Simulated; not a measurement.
# Calculated records

```
! title: HfGe (model cell, started as wurtzite): phonons and vibrational spectra
! method: DFT PBEsol, scalar-relativistic, plane waves, norm-conserving pseudopotentials
! program: unnamed code
! settings of one run: cutoff 1061.24 eV, 12×12×8 k-mesh, Methfessel-Paxton occupations, smearing width 0.2 eV
! cost: 1 run, 8.2 min in all on 4 threads of Arm Neoverse V1, shared host (the runs of this entry)
! notes: The structure was built from a prototype and need not be the compound’s stable phase. The program’s warnings: slots ram shed. The relaxed cell left the space group of the starting entry, even within 0.1 Å, so it may not be the phase that the entry, or a measurement on it, describes. With no gap, or one that is small against the smearing, the frequencies hang on the k mesh and the smearing, most of all near Kohn anomalies. Spin-orbit coupling is left out, which can matter for the heavy elements here. The starting cell was built on a prototype and not taken from a measurement, so the phase need not exist. [rest of the remark cut]
! space group (within 0.01 Å): P6_3/mmc
! volume per atom: 24.0 Å³
! electronic character: no gap on this mesh
! highest optical mode at the zone centre (no LO-TO term): 255 cm⁻¹
! lowest optical zone-centre mode: 78.6 cm⁻¹
! imaginary modes at Γ (the only wavevector solved): none
CELL_PARAMETERS angstrom
4.58263 0.00000 0.00000
-2.29131 3.96867 0.00000
0.00000 0.00000 5.27745
ATOMIC_POSITIONS crystal
Hf 0.33333 0.66667 0.93750
Hf 0.66667 0.33333 0.43750
Ge 0.33333 0.66667 0.43750
Ge 0.66667 0.33333 0.93750
```

[Logs are printed without paths, hosts, clocks, repeated set-up lines and the standing remarks that a program may print on its own settings, such as how far it seeks lower states.]

[Hosts, paths, dates, database ids (printed as entryN), source tags and the programs' standing remarks are cut or masked in the printed files.]
